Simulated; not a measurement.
# Screened interactions in NbTe2 (1H sheet)

Wanted: the parameters of a Hubbard-Kanamori model for NbTe2 (1H sheet).

Program: an electronic-structure code. Level of theory: non-magnetic PBE, then constrained RPA, plane waves, PAW. Results are calculated unless marked as measured.

**1. Starting point**

The cell holds 3 atoms: 1 Nb and 2 Te. Its edges and angles: a = 3.693 Å, b = 3.693 Å, c = 31.232 Å, α = 90.0°, β = 90.0°, γ = 120.0°. Vacuum lies along c.

The structure was relaxed with PBE. The structure was generated from a model, not taken from a measurement. The runs that relaxed it are not among those shown. The program's search for lower electronic states was switched off, so nothing shows that the state found is the lowest. Spin-orbit coupling is left out unless a step names it. The default PAW set here is soft_2. Its files were made with PBE. The Coulomb interaction is cut off across the vacuum.

**2. PBE bands and orbital weights**

This step: DFT, PBE, plane waves, PAW.

input.yaml reads:

```yaml
crystal:
  lattice:
    - [-3.19787936, 1.84629651, 0.0]
    - [0.0, -3.69259302, 0.0]
    - [0.0, 0.0, 31.23161672]
  atoms:
    - { symbol: Nb, position: [0.0, 0.0, 0.3096908754] }
    - { symbol: Te, position: [0.3333333333, 0.6666666667, 0.3686918596] }
    - { symbol: Te, position: [0.3333333333, 0.6666666667, 0.2506898912] }
  periodic: [true, true, false]
kpoints:
  mp_grid: { grid: [6, 6, 1] }
  band_path:
    path:
      - [0.0, 0.0, 0.0]
      - [0.5, 0.0, 0.0]
      - [0.33333333, 0.33333333, 0.0]
      - [0.0, 0.0, 0.0]
    npoints: 10
hamiltonian:
  xc: pbe
scf:
  occupations: { method: gaussian, width: 0.08 }
  n_extra_bands: 19
  max_iter: 150
  lower_state_search: "off"
output:
  eigenvalues: true
  forces: true
  stress: true
  fatbands: true
  write_density: true
  write_potential: true
  elf: true
  volumetric_format: npy
```

Command:

```
dft run input.yaml --threads 4 --pin off --max-ram 14745MiB --backend cpu --events-out ev --progress --plain --runs-dir out
```

Numbers of over 12 decimals in the logs are rounded to 6 here.

The log of the run:

```text
scf.n_extra_bands = 19 over 23 filled bands (N_el = 45.0): the run solves 42 bands
Engine: dft, aarch64-unknown-linux-gnu
Pseudopotentials: kind: paw
Pseudopotential: Nb, paw, valence charge 13, recommended cutoff 420 eV (normal), Nb.paw
Pseudopotential: Te, paw, valence charge 16, recommended cutoff 420 eV (normal), Te.paw
Functional definition: PBE
  parameter kappa = 0.804
  parameter beta = 0.066725
  exchange = pbe_x(kappa = kappa, mu = beta*pi^2/3)
  correlation = pbe_c(beta = beta)
Crystal: 3 atoms, lattice volume = 368.798 Å³
Basis set: ecut = 420 eV, 7245 PW (Γ), exchange–correlation on 50×50×432 points (8 copies of the dense FFT grid, shifted against one another)
Bands: 42, of which v1, the nominal top of the filled ones, is band 23 counted from 1 (22 counted from 0)
Symmetry: 12 space group operations
Space group: P-6m2 (ITA 187), of the structure as read, at distance tolerance 7.2e-5 Å
k-points: 7 of 36 (time reversal used)
Non-local potential: Nb, projectors of the file, l = 0: 3, l = 1: 2, l = 2: 2, l = 3: 1
Non-local potential: Te, projectors of the file, l = 0: 2, l = 1: 2, l = 2: 2, l = 3: 2
PAW form: soft (Blöchl's): semilocal exchange-correlation on the pseudo side does not see the compensation charge
PAW one-centre angular grid: Nb, 590 points (default); XC on 64 Gauss nodes
PAW one-centre angular grid: Te, 590 points (default); XC on 64 Gauss nodes
Initial density: superposition of atomic densities (neutral atoms: chi_scale 0, normalization atom), corrected by the library's trained network
Initial wavefunctions: pseudopotential atomic-orbital guess
Functional: x = pbe(κ = 0.804, μ = 0.219515), c = pbe(β = 0.066725)
SCF iter   1: F=—  HF=-18513.484447 eV  |F-HF|=—  |Δ(HF+E_count)|=         —  Δρ=2.69e-3  dr2=1.05e-1  ethr=1.77e-3  ⟨swp⟩=12.1  Hψ=2118  notcnv=0  defer=45
preconditioner: auto → LDOS  [insulator: Δε(μ)=0.141 eV  Ē_g=11.029 eV  σ=0.080 eV  W_gap=0.61  n_scr=18 (ndim 8)  ℏωp=8.0 eV  f_vac=0.752  D(μ)=4.01/eV (n_scr^D=12)  ε∞_Penn≈1.5  β→1.0]
SCF iter   2: F=—  HF=-18513.483289 eV  |F-HF|=—  |Δ(HF+E_count)|=   1.16e-3  Δρ=2.06e-3  dr2=1.21e-2  ethr=2.34e-4  ⟨swp⟩=2.9  Hψ=489  notcnv=0  defer=96
SCF iter   3: F=—  HF=-18513.481979 eV  |F-HF|=—  |Δ(HF+E_count)|=   1.31e-3  Δρ=6.05e-4  dr2=3.37e-3  ethr=2.69e-5  ⟨swp⟩=2.7  Hψ=337  notcnv=0  defer=96
SCF iter   4: F=—  HF=-18513.481643 eV  |F-HF|=—  |Δ(HF+E_count)|=   3.36e-4  Δρ=1.93e-4  dr2=5.16e-4  ethr=7.48e-6  ⟨swp⟩=2.4  Hψ=251  notcnv=0  defer=96
SCF iter   5: F=—  HF=-18513.481628 eV  |F-HF|=—  |Δ(HF+E_count)|=   1.56e-5  Δρ=4.99e-5  dr2=2.76e-5  ethr=1.15e-6  ⟨swp⟩=2.1  Hψ=284  notcnv=0  defer=96
SCF iter   6: F=—  HF=-18513.481722 eV  |F-HF|=—  |Δ(HF+E_count)|=   9.41e-5  Δρ=1.56e-5  dr2=8.87e-7  ethr=6.14e-8  ⟨swp⟩=3.9  Hψ=472  notcnv=0  defer=96
SCF iter   7: F=-18513.481722 eV  HF=-18513.481722 eV  |F-HF|=1.31e-7  |Δ(HF+E_count)|=   4.23e-7  Δρ=3.05e-6  dr2=4.50e-8  ethr=2.22e-10  ⟨swp⟩=33.1  Hψ=3854  notcnv=0
SCF 1 converged in 7 iterations: F = -18513.481722 eV  dr2 = 4.50e-8
  greatest PAW one-centre occupation: 0.998 electrons in one spin orbital (limit 2), on the Nb atom at site 0 (counted from 0), in its partial waves of l = 0
NSCF: frozen V_eff on 31 k-points
WARN: The input density's exchange-correlation potential varies sharply where the density is thin. Do not read a vacuum level from v_tot or v_xc, or from such a field of the output density. On a cell that repeats whose density bears no net charge and no dipole along the vacuum's axis use v_es (v_loc + v_h of the components); under efield.dipole_correction with no amplitude use v_es + v_field, which holds any external [...]
SCF converged after 7 iterations
Free energy (F): -18513.481722 eV
Harris-Foulkes:  -18513.481722 eV  (|F-HF|=1.31e-7)
Internal energy: -18513.467329 eV  (E = F + TS)
E sigma→0 (E₀):  -18513.474526 eV
Entropy (-TS):   -0.014394 eV (-4.798 meV/atom)
Fermi energy:    -4.961605 eV
--- Per-component energies (eV) ---
  E_band       = -1316.361353
  E_kinetic    = 753.711675
  E_local      = -95123.284273  (includes V_loc(G=0)·N_el)
  E_nonlocal   = -500.173803
  E_hartree    = 47420.833194
  E_xc         = -423.310507
  E_vxc        = -420.162252  (∫ρ·V_xc dr)
  E_paw        = -12398.659145  (= ΣΔE_a)
  E_vpaw       = -868.140657  (= ΣTr[D̂ρ^β])
  E_aug_tail   = -0.000344  (compensation charges beyond the density's cutoff)
  E_ewald      = 41757.415873
  E_smearing   = -0.014394  (= −TS)
  E_closure    = -0.000000  (closes the sum)
  Σ components = -18513.481722   (vs F -18513.481722, Δ=0.00e0)
--- Forces (eV/Å), atoms counted from 1 ---
  atom   1  Nb    -0.00000000    -0.00000000     0.00000000
  atom   2  Te     0.00000000    -0.00000000    -0.00552467
  atom   3  Te     0.00000000    -0.00000000     0.00552467
  max |Σ_I F_I| component: 2.54e-17 eV/Å
--- 2D stress c σ (N/m, compression-positive) ---
        0.022917       0.000000       0.000000
        0.000000       0.022917       0.000000
        0.000000       0.000000       0.000000
  P = ½ c Tr σ = 0.0229 N/m
--- Band table (eV; the first three rows and the last of 7) ---
  k-point 0: bands = [... 19 lower, -6.3067, -5.4706, -5.4706, -4.7701, -2.0740, -2.0740, -1.8225 (-1.8225°), -1.8225 (-1.8225°), ... 15 higher]
  k-point 1: bands = [... 19 lower, -6.0572, -5.9335, -5.6577, -4.9207, -2.8074, -2.5921, -2.3212, -1.6878, ... 15 higher]
  k-point 2: bands = [... 19 lower, -6.6188, -6.1691, -5.5583, -5.4214, -2.9636, -2.9141, -2.0462, -1.2459, ... 15 higher]
  k-point 6: bands = [... 19 lower, -7.6772, -7.4970, -6.3895, -4.5202, -3.3974, -2.4993, -2.0447, -0.7852, ... 15 higher]
  ° read free of the cell's end (the report's vacuum.weakly_bound_levels)
  °? not known for the slab's own: over its row's bound_up_to_ev there, or no deeper under its free states than its continued_xc_part_ev in size
```

Run time: 21 s. Hardware: 4 threads of Arm Neoverse V1, shared host; peak memory 0.83 GiB; 82 s of CPU time.

The electronic bands at the labelled points (eV, zero at the Fermi level):

| point | band 19 | band 20 | band 21 | band 22 | band 23 | band 24 | band 25 | band 26 |
| --- | --- | --- | --- | --- | --- | --- | --- | --- |
| Γ | -1.35 | -1.35 | -0.51 | -0.51 | 0.19 | 2.89 | 2.89 | 3.14 |
| halfway | -2.52 | -1.34 | -1.00 | -0.84 | -0.24 | 1.92 | 2.29 | 2.53 |
| M | -3.00 | -1.93 | -1.32 | -0.38 | -0.37 | 1.95 | 2.30 | 3.42 |
| halfway | -2.93 | -2.29 | -1.90 | -1.33 | 0.16 | 1.90 | 2.47 | 2.89 |
| K | -3.35 | -2.72 | -2.54 | -1.43 | 0.44 | 1.56 | 2.46 | 2.92 |
| halfway | -2.61 | -2.08 | -1.23 | -0.70 | -0.14 | 1.72 | 2.21 | 2.33 |
| Γ | -1.35 | -1.35 | -0.51 | -0.51 | 0.19 | 2.89 | 2.89 | 3.14 |

Of the projections kept (Nb 4d, Te 5p), the largest for each band there; the rest of the weight can lie on other orbitals:

| point | band 19 | band 20 | band 21 | band 22 | band 23 | band 24 | band 25 | band 26 |
| --- | --- | --- | --- | --- | --- | --- | --- | --- |
| Γ | Nb 4d 0.70 | Nb 4d 0.70 | Nb 4d 0.66 | Nb 4d 0.66 | Nb 4d 0.71 | Te 5p 0.65 | Te 5p 0.65 | Te 5p 0.69 |
| M | Te 5p 0.62 | Nb 4d 0.53 | Te 5p 0.75 | Te 5p 0.91 | Nb 4d 0.62 | Nb 4d 0.93 | Nb 4d 0.80 | Nb 4d 0.44 |
| K | Te 5p 0.83 | Te 5p 0.66 | Te 5p 0.97 | Te 5p 0.63 | Nb 4d 0.83 | Nb 4d 0.82 | Nb 4d 0.52 | Nb 4d 0.65 |
| Γ | Nb 4d 0.70 | Nb 4d 0.70 | Nb 4d 0.66 | Nb 4d 0.66 | Nb 4d 0.71 | Te 5p 0.65 | Te 5p 0.65 | Te 5p 0.69 |

Valence density in the ca plane at fractional y = 0.667, with atoms of Te within 0.2 Å of it. It is the smooth field of the valence electrons, not physical close to the nuclei.

Ten steps, logarithmic in the rise over the least value, from '0' (0 e/Å³) to '9' (14 e/Å³), each cell a mean:
```
00000000000000000011111222211111000000000000
00000000000000000001111222211110000000000000
00000000000000000011121222212211000000000000
00000000000000000123322211222332110000000000
00000000000000001246643211234664310000000000
00000000000000002369973211236897421000000000
00000000000000012479974211247997421000000000
00000000000000002368863211236886321000000000
00000000000000001235543211223554210000000000
00000000000000000122222222222222100000000000
```
Columns run along c (16.0 Å, from fractional 0.02 to 0.54 of the cell), rows up along a (3.7 Å). Atoms in or near the plane, at fractional coordinates: Te at (0.37, 0.33), Te at (0.25, 0.33).

Electrostatic potential energy in the ca plane at fractional y = 0.667, with atoms of Te within 0.2 Å of it. With pseudopotentials it is smooth inside the atoms' cores, unlike the true potential.

Values in eV, 6 rows by 16 columns, each cell a mean:
```
  0   0   0   0   0   0  -2  -3  -9 -11  -4  -2  -1   0   0   0
  0   0   0   0   0   0  -3  -5  -8 -10  -5  -4  -1   0   0   0
  0   0   0   0   0  -1 -12 -16  -8  -6 -16 -14  -2   0   0   0
  0   0   0   0   0  -2 -10   3 -11  -7  -4  -7  -3   0   0   0
  0   0   0   0   0  -1 -12  -3 -10  -7  -8 -10  -3   0   0   0
  0   0   0   0   0  -1  -9 -15  -7  -7 -13 -11  -1   0   0   0
```
Columns run along c (16.0 Å, from fractional 0.02 to 0.54 of the cell; values clipped at the 3rd and 97th percentile), rows up along a (3.7 Å). Atoms in or near the plane, at fractional coordinates: Te at (0.37, 0.33), Te at (0.25, 0.33).

**3. Constrained RPA: Nb d + anion p, bands v7 to c4, 6×6×1 mesh, medium accuracy**

Constrained RPA screens the interaction with every transition except those inside the target bands, which a later many-body model would treat itself.

This step: constrained RPA on PBE, plane waves, PAW.

input.yaml, the sections that differ from step 2:

```yaml
kpoints:
  mp_grid: { grid: [6, 6, 1] }
output:
  crpa:
    kmesh: [6, 6, 1]
    target_bands: [v7, c4]
    projections: [{ species: Nb, l: d, shell: 4 }, { species: Te, l: p, shell: 5 }]
  local_orbitals:
    kmesh: [12, 12, 1]
    orbitals: [{ species: Nb, l: d, shell: 4 }, { species: Te, l: p, shell: 5 }]
    window: { bands: [v7, c4] }
    seedname: lo
# crystal, hamiltonian, scf: as in step 2
```

The log of the run:

```text
[...]
Crystal: 3 atoms, lattice volume = 368.798 Å³
Basis set: ecut = 420 eV, 7245 PW (Γ)
Bands: 42, of which v1, the nominal top of the filled ones, is band 23 counted from 1 (22 counted from 0)
Symmetry: 12 space group operations
[...]
k-points: 7 of 36 (time reversal used)
[...]
SCF iter   1: F=—  HF=-18513.484549 eV  |F-HF|=—  |Δ(HF+E_count)|=         —  Δρ=2.69e-3  dr2=1.05e-1  ethr=1.77e-3  ⟨swp⟩=12.1  Hψ=2118  notcnv=0  defer=45
[...]
SCF iter   7: F=-18513.481711 eV  HF=-18513.481711 eV  |F-HF|=1.24e-7  |Δ(HF+E_count)|=   4.70e-7  Δρ=2.99e-6  dr2=4.23e-8  ethr=2.22e-10  ⟨swp⟩=22.9  Hψ=2577  notcnv=0
SCF 1 converged in 7 iterations: F = -18513.481711 eV  dr2 = 4.23e-8
[...]
NSCF: frozen V_eff on 22 k-points
[...]
cRPA screening: q 1/36
cRPA screening: q 2/36
cRPA screening: q 4/36 (q-point 3)
cRPA screening: q 6/36 (q-point 4)
cRPA screening: q 7/36
cRPA screening: q 11/36 (q-point 8)
cRPA screening: q 15/36 (q-point 9)
cRPA screening: q 19/36 (q-point 13)
cRPA screening: q 23/36 (q-point 14)
cRPA screening: q 27/36 (q-point 15)
cRPA screening: q 29/36 (q-point 18)
cRPA screening: q 31/36 (q-point 19)
cRPA screening: q 33/36 (q-point 20)
SCF converged after 7 iterations
Free energy (F): -18513.481711 eV
[...]
Internal energy: -18513.467317 eV  (E = F + TS)
E sigma→0 (E₀):  -18513.474514 eV
Entropy (-TS):   -0.014394 eV (-4.798 meV/atom)
Fermi energy:    -4.961551 eV
[...]
--- Band table (eV; the first three rows and the last of 7) ---
  k-point 0: bands = [... 19 lower, -6.3066, -5.4705, -5.4705, -4.7700, -2.0739, -2.0739, -1.8224, -1.8224, ... 15 higher]
  k-point 1: bands = [... 19 lower, -6.0571, -5.9335, -5.6576, -4.9207, -2.8074, -2.5920, -2.3211, -1.6878, ... 15 higher]
  k-point 2: bands = [... 19 lower, -6.6188, -6.1690, -5.5582, -5.4213, -2.9635, -2.9141, -2.0461, -1.2458, ... 15 higher]
  k-point 6: bands = [... 19 lower, -7.6772, -7.4969, -6.3895, -4.5201, -3.3974, -2.4993, -2.0447, -0.7852, ... 15 higher]
  the weakly bound empty levels are not read free of the cell's end (no_gap_told)
--- cRPA (band scheme, projected local orbitals): target bands 17..27 (1-based), 11 Wannier function(s), 6×6×1 mesh, 54 bands' worth read of 59 solved, ecut_chi 136.0 eV, v(q+G=0) probe_charge, pair densities all_electron ---
  bands read: the sum over 54 bands ends inside a degenerate multiplet in 1 slot, whose members it reads at an even weight; the widest, k=0: bands 54 to 55 (counted from 1) at 1/2 each
  χ-basis size per q: N_G = 1274..1367
  window electrons = 13.0000, filled by tetrahedron_uncorrected; constrained ε̄⁻¹(q = 0, 0) head = 0.793466; min gauge Gram eig = 0.6665
  Kanamori averages over each shell's own Wannier functions (sites counted from 0, functions from 1):
  Each shell's averages of U are screened by what lies outside the whole window alone: parameters of one model of all the shells.
    Site 0, 4D, 5 of 5 d orbitals (Wannier functions 1, 2, 3, 4, 5; wannier90's mr 1, 2, 3, 4, 5):
      screened: U = 5.8416 eV, U' = 5.1849 eV, J = 0.3393 eV
      screened, to within: U = 1.6e-2 eV, U' = 1.5e-2 eV, J = 5.5e-4 eV
      bare: V = 12.0120 eV, V' = 11.1412 eV, J = 0.4497 eV
    Site 1, 5P, 3 of 3 p orbitals (Wannier functions 6, 7, 8; wannier90's mr 1, 2, 3):
      screened: U = 5.1742 eV, U' = 4.4961 eV, J = 0.3563 eV
      screened, to within: U = 1.7e-2 eV, U' = 1.7e-2 eV, J = 5.8e-4 eV
      bare: V = 9.5711 eV, V' = 8.4991 eV, J = 0.5634 eV
    Site 2, 5P, 3 of 3 p orbitals (Wannier functions 9, 10, 11; wannier90's mr 1, 2, 3):
      screened: U = 5.1742 eV, U' = 4.4961 eV, J = 0.3563 eV
      screened, to within: U = 1.7e-2 eV, U' = 1.7e-2 eV, J = 5.8e-4 eV
      bare: V = 9.5711 eV, V' = 8.4991 eV, J = 0.5634 eV
  Hermiticity witness max|P − P†| over intra, direct and exchange elements: 9.77e-15 eV (screened), 1.78e-15 eV (bare)
  Reality witness max|Im| over intra, direct and exchange elements: 5.60e-13 eV (screened), 2.33e-13 eV (bare)
```

It took 22 min on 4 threads; peak memory 2.5 GiB; 88 min of CPU time.

This step gave:

```
U                                                 : 5.842 eV
U prime (inter-orbital)                           : 5.185 eV
J                                                 : 0.3393 eV
bare V                                            : 12.01 eV
bare J                                            : 0.4497 eV
stated bound on U                                 : 0.01500 eV
U over bare V                                     : 0.4863
electrons in the window                           : 13.00
head of the constrained inverse dielectric matrix : 0.7935
least eigenvalue of the projection's overlap      : 0.6665
target functions                                  : 11
bands in the sums                                 : 54
r.m.s. miss of the model bands                    : 0.001078 eV
width of the target bands                         : 8.986 eV
weight of the projected orbitals in the window    : 0.9364
```

On the Nb d shell, screening brings the on-site interaction from 12.0 eV down to U = 5.84 eV.

(Continued in part 2 of 2.)

[Paths, hosts, dates, memory and timing lines, banners, echoed tables and standing remarks are left out of the program output.]

[Logs are printed without paths, hosts, clocks, repeated set-up lines and the standing remarks that a program may print on its own settings, such as how far it seeks lower states.]

[Runs of the session that timed out or met a known fault of the program may be left out.]

[Hosts, paths, dates, database ids (printed as entryN), source tags and the programs' standing remarks are cut or masked in the printed files.]
